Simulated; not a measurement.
# GaAs wire along [110], 8 atoms a period, H-terminated: bands by functional and under strain

Wanted: the relaxed geometry and the bands of the GaAs wire along [110], 8 atoms a period, H-terminated.

Calculated with an electronic-structure code; DFT PBE, plane waves, PAW; relaxation of a wire's period, in the first sound run; inputs show where later runs differ.

This is a report of a sequence of runs, with most program output left out.

## (1) Starting point

The cell holds 16 atoms: 8 H, 4 Ga and 4 As. Cell: a = 15.795 Å, b = 13.446 Å, c = 4.066 Å, α = 90.0°, β = 90.0°, γ = 90.0°. Vacuum lies along a and b. The structure's axis is c.

## (2) The relaxed wire

Band widths follow the bond lengths, so the wire is relaxed first. The atoms and the third cell vector are free; the box across stays fixed as vacuum. A Fermi-Dirac smearing is set since the result may be a metal. The pressure printed is a third of the stress's trace over the whole box, vacuum included; only the stress along the axis is relaxed.

The input, input.yaml:

```yaml
crystal:
  lattice:
    - [15.795, 0.0, 0.0]
    - [0.0, 13.446, 0.0]
    - [0.0, 0.0, 4.0658639918]
  atoms:
    - { symbol: H, position: [0.397277619, 0.252863305, 0.0] }
    - { symbol: Ga, position: [0.455030923, 0.348807422, 0.0] }
    - { symbol: H, position: [0.215257993, 0.595943864, 0.5] }
    - { symbol: H, position: [0.215257993, 0.40405563, 0.5] }
    - { symbol: Ga, position: [0.273011296, 0.499999747, 0.5] }
    - { symbol: As, position: [0.546040736, 0.651192071, 0.5] }
    - { symbol: As, position: [0.546040736, 0.348807422, 0.5] }
    - { symbol: H, position: [0.602697458, 0.745314465, 0.5] }
    - { symbol: H, position: [0.602697458, 0.254685029, 0.5] }
    - { symbol: Ga, position: [0.637050549, 0.499999747, 0.5] }
    - { symbol: As, position: [0.36402111, 0.499999747, 0.0] }
    - { symbol: H, position: [0.397277619, 0.747136188, 0.0] }
    - { symbol: Ga, position: [0.455030923, 0.651192071, 0.0] }
    - { symbol: As, position: [0.728060362, 0.499999747, 0.0] }
    - { symbol: H, position: [0.784717084, 0.59412214, 0.0] }
    - { symbol: H, position: [0.784717084, 0.405877353, 0.0] }
kpoints:
  mp_grid: { grid: [1, 1, 20] }
scf:
  occupations: { method: fermi_dirac, width: 0.05 }
hamiltonian:
  xc: pbe
relax:
  cell: { fix: [a, b, alpha, beta, gamma] }
  max_steps: 60
```

Started as:

```
dft run input.yaml --threads 4 --pin off --max-ram 16384MiB --backend cpu --events-out ev --progress --plain --runs-dir out
```

Run time: 2.8 min. Hardware: 4 threads of Arm Neoverse N1, shared host; peak memory 1.9 GiB.

Relaxation path:

```
step  energy less that of the first step (eV)  largest force component (eV/Å)  pressure (GPa)  volume (Å³)
   1                                   0.0000                          0.9092           -0.26       863.51
   2                                  -0.2752                          0.6448           -0.10       869.65
   3                                  -0.3521                          0.1495           -0.02       874.99
   4                                  -0.3561                          0.0174            0.01       878.39
   5                                  -0.3563                          0.0081            0.00       880.20
  6*                                  -0.3591                          0.0082            0.00       880.20
```

Relaxation steps marked * repeat the geometry before them on a plane-wave basis chosen anew for their cell, so energy and pressure can jump there.

Forces are held to the 4 operations that the run works with; a distortion that breaks them can't arise in this run.

| cell as run | before | after | change |
| --- | --- | --- | --- |
| c (Å) | 4.066 | 4.144 | +1.9 % |

The atoms that moved most (Å, along periodic axes as changes of fractional coordinates times the final cell, across vacuum about the mean position):

```
atom      dx      dy     dz  length
  H4   0.153  -0.095  0.000   0.180
  H3   0.153   0.095  0.000   0.180
  H8   0.011  -0.169  0.000   0.170
  H9   0.011   0.169  0.000   0.170
 H12   0.122   0.105  0.000   0.161
  H1   0.122  -0.105  0.000   0.161
 H16  -0.001   0.121  0.000   0.121
 H15  -0.001  -0.121  0.000   0.121
```

Numbers from this step:

```yaml
cell_length_along_the_wire: 4.144 Å
```

The cell's length comes to 4.144 Å with spin left out.

## (3) The perfect wire

This step: DFT PBE, plane waves, PAW; bands of a perfect wire.

At the relaxed period the bands are computed along the axis; those that cross an energy going forward count the channels that a perfect wire would open there.

The input, input.yaml:

```yaml
crystal:
  lattice:
    - [15.795, 0.0, 0.0]
    - [0.0, 13.446, 0.0]
    - [0.0, 0.0, 4.1444656179]
  atoms:
    - { symbol: H, position: [0.405019767, 0.245033809, 0.0] }
    - { symbol: Ga, position: [0.449009037, 0.349269119, 0.0] }
    - { symbol: H, position: [0.22492104, 0.603003565, 0.5] }
    - { symbol: H, position: [0.22492104, 0.396996435, 0.5] }
    - { symbol: Ga, position: [0.271209671, 0.5, 0.5] }
    - { symbol: As, position: [0.541071477, 0.645912801, 0.5] }
    - { symbol: As, position: [0.541071477, 0.354087199, 0.5] }
    - { symbol: H, position: [0.603408082, 0.732729074, 0.5] }
    - { symbol: H, position: [0.603408082, 0.267270926, 0.5] }
    - { symbol: Ga, position: [0.631350472, 0.5, 0.5] }
    - { symbol: As, position: [0.364117334, 0.5, 0.0] }
    - { symbol: H, position: [0.405019767, 0.754966191, 0.0] }
    - { symbol: Ga, position: [0.449009037, 0.650730881, 0.0] }
    - { symbol: As, position: [0.721377865, 0.5, 0.0] }
    - { symbol: H, position: [0.784636397, 0.585138347, 0.0] }
    - { symbol: H, position: [0.784636397, 0.414861653, 0.0] }
kpoints:
  mp_grid: { grid: [1, 1, 20] }
  band_path: { path: ["Γ", Z], npoints: 50 }
scf:
  occupations: { method: fermi_dirac, width: 0.05 }
hamiltonian:
  xc: pbe
output:
  dos: { e_range: [-5, 4] }
  write_potential: true
  write_density: true
  volumetric_format: npy
  elf: true
```

The job ended after 2.5 min (4 threads; peak memory 2.9 GiB; 10 min of CPU time).

This step gave:

- band gap: 1.359 eV

Electronic bands along the path, in eV, zero at the Fermi level:

```
  point  band 57  band 58  band 59  band 60  band 61  band 62  band 63  band 64
      Γ    -1.76    -1.67    -1.48    -0.68     0.67     1.46     1.57     2.10
halfway    -2.23    -1.97    -1.81    -1.30     1.92     2.09     2.22     2.61
      Z    -2.27    -2.15    -2.04    -1.98     1.79     1.99     2.23     2.44
```

Electrostatic potential energy in the ca plane at fractional y = 0.500, with atoms of Ga and As within 0.2 Å of it. With pseudopotentials it is smooth inside the atoms' cores, unlike the true potential.

Ten even steps from '0' (-24 eV) to '9' (3 eV), each cell a mean:
```
99999999999999
99999999999999
99999999999999
99999999999999
77889999998887
32368899987523
99237888886259
43355422246423
77762000004677
88874100026788
99988766778899
99999999999999
99999999999999
56789999999865
76258999997436
97247877786348
44675200126754
99872000004789
99986422357899
99999988999999
99999999999999
99999999999999
99999999999999
99999999999999
```
Columns run along c (4.1 Å; values clipped at the 3rd and 97th percentile), rows up along a (15.8 Å). Atoms in or near the plane, at fractional coordinates: Ga at (0.50, 0.27), Ga at (0.50, 0.63), As at (0.00, 0.36), As at (0.00, 0.72).

ELF in the ca plane at fractional y = 0.500, with atoms of Ga and As within 0.2 Å of it. It is the smooth field of the valence electrons, not physical close to the nuclei.

Values, 24 rows by 14 columns, each cell a mean:
```
0.00 0.00 0.00 0.00 0.00 0.00 0.00 0.00 0.00 0.00 0.00 0.00 0.00 0.00
0.00 0.00 0.00 0.00 0.00 0.00 0.00 0.00 0.00 0.00 0.00 0.00 0.00 0.00
0.02 0.02 0.01 0.01 0.01 0.00 0.00 0.00 0.00 0.00 0.01 0.01 0.02 0.02
0.10 0.09 0.07 0.05 0.03 0.01 0.00 0.00 0.01 0.02 0.04 0.05 0.08 0.10
0.34 0.32 0.27 0.21 0.12 0.07 0.02 0.01 0.04 0.08 0.15 0.22 0.29 0.33
0.38 0.42 0.48 0.48 0.42 0.29 0.11 0.08 0.17 0.33 0.46 0.48 0.46 0.41
0.20 0.25 0.59 0.72 0.74 0.58 0.31 0.25 0.39 0.64 0.75 0.70 0.46 0.21
0.55 0.64 0.77 0.78 0.56 0.33 0.21 0.19 0.24 0.38 0.67 0.79 0.73 0.60
0.56 0.56 0.52 0.38 0.25 0.15 0.06 0.13 0.06 0.18 0.30 0.44 0.55 0.56
0.08 0.09 0.14 0.20 0.24 0.23 0.15 0.13 0.18 0.24 0.23 0.19 0.11 0.08
0.01 0.01 0.04 0.10 0.18 0.23 0.26 0.26 0.25 0.22 0.15 0.08 0.03 0.01
0.04 0.03 0.03 0.03 0.04 0.05 0.07 0.07 0.06 0.05 0.03 0.02 0.03 0.03
0.29 0.26 0.17 0.10 0.04 0.02 0.01 0.01 0.01 0.02 0.06 0.12 0.21 0.27
0.57 0.56 0.51 0.43 0.26 0.13 0.04 0.03 0.06 0.16 0.33 0.45 0.54 0.57
0.29 0.38 0.57 0.62 0.58 0.41 0.18 0.13 0.25 0.47 0.62 0.62 0.51 0.34
0.28 0.35 0.64 0.75 0.71 0.50 0.28 0.24 0.34 0.56 0.75 0.73 0.53 0.31
0.66 0.70 0.74 0.64 0.37 0.22 0.13 0.11 0.16 0.25 0.47 0.69 0.73 0.69
0.43 0.41 0.34 0.26 0.23 0.15 0.07 0.14 0.06 0.18 0.24 0.29 0.37 0.41
0.05 0.06 0.11 0.18 0.24 0.26 0.23 0.22 0.24 0.26 0.22 0.16 0.08 0.05
0.00 0.01 0.04 0.09 0.17 0.21 0.25 0.25 0.24 0.20 0.14 0.08 0.02 0.01
0.00 0.00 0.01 0.02 0.05 0.07 0.08 0.08 0.08 0.06 0.04 0.02 0.01 0.00
0.00 0.00 0.00 0.00 0.01 0.01 0.01 0.01 0.01 0.01 0.01 0.00 0.00 0.00
0.00 0.00 0.00 0.00 0.00 0.00 0.00 0.00 0.00 0.00 0.00 0.00 0.00 0.00
0.00 0.00 0.00 0.00 0.00 0.00 0.00 0.00 0.00 0.00 0.00 0.00 0.00 0.00
```
Columns run along c (4.1 Å), rows up along a (15.8 Å). Atoms in or near the plane, at fractional coordinates: Ga at (0.50, 0.27), Ga at (0.50, 0.63), As at (0.00, 0.36), As at (0.00, 0.72).

Valence density in the ca plane at fractional y = 0.500, with atoms of Ga and As within 0.2 Å of it. It is the smooth field of the valence electrons, not physical close to the nuclei.

Ten steps, logarithmic in the rise over the least value, from '_' (0 e/Å³) to '@' (32 e/Å³), each cell a mean:
```
____________________________
____________________________
____________________________
____________________________
..__________________________
++==::..______________..--==
@@%%==::..________....::**%%
++==::::..::----::....::--++
........::==%%@@##==........
________..--**##++::..______
____________......__________
____________________________
____________________________
......__________________....
%%**--....__________..::==##
%%##==::..............::++%%
--::......::++**==::....::::
______..::==%%@@##==....____
________....----::..________
____________________________
____________________________
____________________________
____________________________
____________________________
```
Columns run along c (4.1 Å), rows up along a (15.8 Å). Atoms in or near the plane, at fractional coordinates: Ga at (0.50, 0.27), Ga at (0.50, 0.63), As at (0.00, 0.36), As at (0.00, 0.72).

The gap is 1.36 eV, with spin left out.

## (4) Another level of theory, k-mesh 1×1×15

This step: DFT LDA, plane waves, PAW; bands of a perfect wire at the PBE geometry.

The atoms stay at the PBE geometry and the functional changes. At fixed atoms LDA and the gradient-corrected functionals usually give like bands; this run checks that. Against the first PBE run of this kind, the mesh along the wire has 15 points against 20.

Edit input.yaml of step 3 so:

```diff
@@ -23,3 +23,3 @@
 kpoints:
-  mp_grid: { grid: [1, 1, 20] }
+  mp_grid: { grid: [1, 1, 15] }
   band_path: { path: ["Γ", Z], npoints: 50 }
@@ -28,8 +28,2 @@
 hamiltonian:
-  xc: pbe
-output:
-  dos: { e_range: [-5, 4] }
-  write_potential: true
-  write_density: true
-  volumetric_format: npy
-  elf: true
+  xc: lda
```

It took 2.2 min on 4 threads; peak memory 2.7 GiB; 8.6 min of CPU time.

Numbers from this step:

| Quantity | Value |
| --- | --- |
| band gap | 1.271 eV |

The electronic bands at the labelled points (eV, zero at the Fermi level):

```csv
point,band 57,band 58,band 59,band 60,band 61,band 62,band 63,band 64
Γ,-1.67,-1.61,-1.42,-0.64,0.63,1.41,1.52,2.07
halfway,-2.14,-1.92,-1.72,-1.24,1.88,2.10,2.18,2.60
Z,-2.16,-2.08,-2.02,-1.91,1.69,1.99,2.23,2.35
```

The gap is 1.27 eV, against 1.36 eV under PBE at the relaxed period.

## (5) Another level of theory, k-mesh 1×1×15 (run 2)

This step: DFT PBEsol, plane waves, PAW; bands of a perfect wire at the PBE geometry.

Edit input.yaml of step 4 so:

```diff
@@ -28,2 +28,2 @@
 hamiltonian:
-  xc: lda
+  xc: pbesol
```

Wall time 2.2 min (4 threads); peak memory 2.7 GiB.

The electronic bands at the labelled points (eV, zero at the Fermi level):

```csv
point,band 57,band 58,band 59,band 60,band 61,band 62,band 63,band 64
Γ,-1.71,-1.65,-1.45,-0.67,0.66,1.45,1.55,2.09
halfway,-2.19,-1.95,-1.76,-1.27,1.93,2.09,2.21,2.62
Z,-2.21,-2.12,-2.04,-1.95,1.77,2.00,2.23,2.40
```

The gap is 1.33 eV, against 1.36 eV under PBE at the relaxed period.

## (6) Another level of theory, cutoff 500 eV, k-mesh 1×1×15

This step: DFT r2SCAN, plane waves, PAW; bands of a perfect wire at the PBE geometry.

The atoms stay at the PBE geometry and the functional changes. r2SCAN also reads the kinetic-energy density; it often gives larger moments and wider gaps than PBE, at a higher cost. Against the first PBE run of this kind, the cutoff is 500 eV against 420 and the mesh along the wire has 15 points against 20.

Edit input.yaml of step 5 so:

```diff
@@ -28,2 +28,2 @@
 hamiltonian:
-  xc: pbesol
+  xc: r2scan
```

The job ended after 3.9 min (4 threads; peak memory 4.4 GiB; 15 min of CPU time).

The gap is 1.64 eV, against 1.36 eV under PBE at the relaxed period.

## (7) Comparing the runs

Times are for 4 threads of Arm Neoverse N1, shared host. The series side by side:

| no. | level | band gap (eV) | time | memory (GiB) |
| --- | --- | --- | --- | --- |
| 1 | LDA | 1.271 | 2.2 min | 2.7 |
| 2 | PBEsol | 1.330 | 2.2 min | 2.7 |
| 3 | r2SCAN | 1.641 | 3.9 min | 4.4 |

## (8) Two-component spinors, k-mesh 1×1×13

This step: DFT PBE, plane waves, fully relativistic PAW; bands of a perfect wire with spin-orbit coupling.

Spin-orbit coupling mixes the spins and splits bands that cross or touch without it, so it can open or close channels. Fully relativistic datasets take the place of the scalar ones. Against the first PBE run of this kind, the mesh along the wire has 13 points against 20.

Edit input.yaml of step 6 so:

```diff
@@ -23,3 +23,3 @@
 kpoints:
-  mp_grid: { grid: [1, 1, 15] }
+  mp_grid: { grid: [1, 1, 13] }
   band_path: { path: ["Γ", Z], npoints: 50 }
@@ -28,2 +28,6 @@
 hamiltonian:
-  xc: r2scan
+  xc: pbe
+  pseudopotentials: { kind: paw_fr }
+magnetization:
+  noncollinear: true
+  spin_orbit: true
```

The job ended after 21 min (4 threads; peak memory 9.7 GiB; 86 min of CPU time).

Numbers from this step:

| Item | Value |
| --- | --- |
| band gap | 1.352 eV |

The electronic bands at the labelled points (eV, zero at the Fermi level; v1 is the highest filled band, c1 the lowest empty one):

```csv
point,v4,v3,v2,v1,c1,c2,c3,c4
Γ,-1.48,-1.48,-0.68,-0.68,0.67,0.67,1.46,1.46
halfway,-1.81,-1.80,-1.33,-1.27,1.91,1.92,2.08,2.09
Z,-2.02,-2.02,-1.97,-1.97,1.78,1.78,1.99,1.99
```

The gap is 1.35 eV, against 1.36 eV under PBE at the relaxed period, with no moment.

## (9) Strain along the wire, period over the relaxed period 1.06

This step: DFT PBE, plane waves, PAW; relaxation at a fixed period.

The period is set to 1.06 times the relaxed one and the atoms relax within it: strain changes bond lengths and angles, which shifts the bands against each other. Against the first PBE run of this kind, the mesh along the wire has 14 points against 20.

The cell differs from the one that the last finished run ended in (c 4.144 → 4.393 Å).

Edit input.yaml of step 8 so:

```diff
@@ -4,3 +4,3 @@
     - [0.0, 13.446, 0.0]
-    - [0.0, 0.0, 4.1444656179]
+    - [0.0, 0.0, 4.393133555]
   atoms:
@@ -23,3 +23,3 @@
 kpoints:
-  mp_grid: { grid: [1, 1, 13] }
+  mp_grid: { grid: [1, 1, 14] }
   band_path: { path: ["Γ", Z], npoints: 50 }
@@ -29,5 +29,6 @@
   xc: pbe
-  pseudopotentials: { kind: paw_fr }
-magnetization:
-  noncollinear: true
-  spin_orbit: true
+relax:
+  max_steps: 40
+  f_tol: 0.02
+output:
+  stress: true
```

Wall time 3.1 min (4 threads); peak memory 2.9 GiB.

The steps of the relaxation:

```
step  energy less that of the first step (eV)  largest force component (eV/Å)
   1                                   0.0000                          0.4209
   2                                  -0.0416                          0.1927
   3                                  -0.0594                          0.0197
   4                                  -0.0594                          0.0200
```

Forces are held to the 4 operations that the run works with; a distortion that breaks them can't arise in this run.

The atoms that moved most (Å):

```
atom      dx      dy     dz  length
As14  -0.124   0.000  0.000   0.124
  H4   0.119  -0.009  0.000   0.119
  H3   0.119   0.009  0.000   0.119
 H15  -0.112  -0.008  0.000   0.112
 H16  -0.112   0.008  0.000   0.112
 Ga5   0.101   0.000  0.000   0.101
  H1   0.060  -0.004  0.000   0.060
 H12   0.060   0.004  0.000   0.060
```

Final coordinates:

```xyz
16
Lattice="15.7950 0.0000 0.0000 0.0000 13.4460 0.0000 0.0000 0.0000 4.3931" Properties=species:S:1:pos:R:3
H     6.4571    3.2904    0.0000
Ga    7.1278    4.7053    0.0000
H     3.6717    8.1168    2.1966
H     3.6717    5.3292    2.1966
Ga    4.3845    6.7230    2.1966
As    8.4961    8.6848    2.1966
As    8.4961    4.7612    2.1966
H     9.5001    9.8368    2.1966
H     9.5001    3.6092    2.1966
Ga    9.9322    6.7230    2.1966
As    5.7703    6.7230    0.0000
H     6.4571   10.1556    0.0000
Ga    7.1278    8.7407    0.0000
As   11.2698    6.7230    0.0000
H    12.2818    7.8597    0.0000
H    12.2818    5.5863    0.0000
```

Numbers from this step:

```yaml
band_gap: 1.366 eV
```

The electronic bands at the labelled points (eV, zero at the Fermi level):

```
  point  band 57  band 58  band 59  band 60  band 61  band 62  band 63  band 64
      Γ    -1.62    -1.51    -1.21    -0.72     0.65     1.40     1.56     2.04
halfway    -1.80    -1.61    -1.57    -0.91     2.19     2.59     2.61     2.94
      Z    -2.13    -1.89    -1.57    -1.55     2.32     2.57     2.72     2.93
```

The gap is 1.37 eV, against 1.36 eV under PBE at the relaxed period.

## (10) At a strained period, period over the relaxed period 1.1

The period is set to 1.1 times the relaxed one and the atoms relax within it: strain changes bond lengths and angles, which shifts the bands against each other. Against the first PBE run of this kind, the mesh along the wire has 14 points against 20.

The cell differs from the one that the last finished run ended in (c 4.393 → 4.559 Å).

Edit input.yaml of step 9 so:

```diff
@@ -4,3 +4,3 @@
     - [0.0, 13.446, 0.0]
-    - [0.0, 0.0, 4.393133555]
+    - [0.0, 0.0, 4.5589121797]
   atoms:
```

It took 3.3 min on 4 threads; peak memory 3 GiB.

(Part 1 of 2 ends here.)

[Logs are printed without paths, hosts, clocks, repeated set-up lines and the standing remarks that a program may print on its own settings, such as how far it seeks lower states.]

[Hosts, paths, dates, database ids (printed as entryN), source tags and the programs' standing remarks are cut or masked in the printed files.]
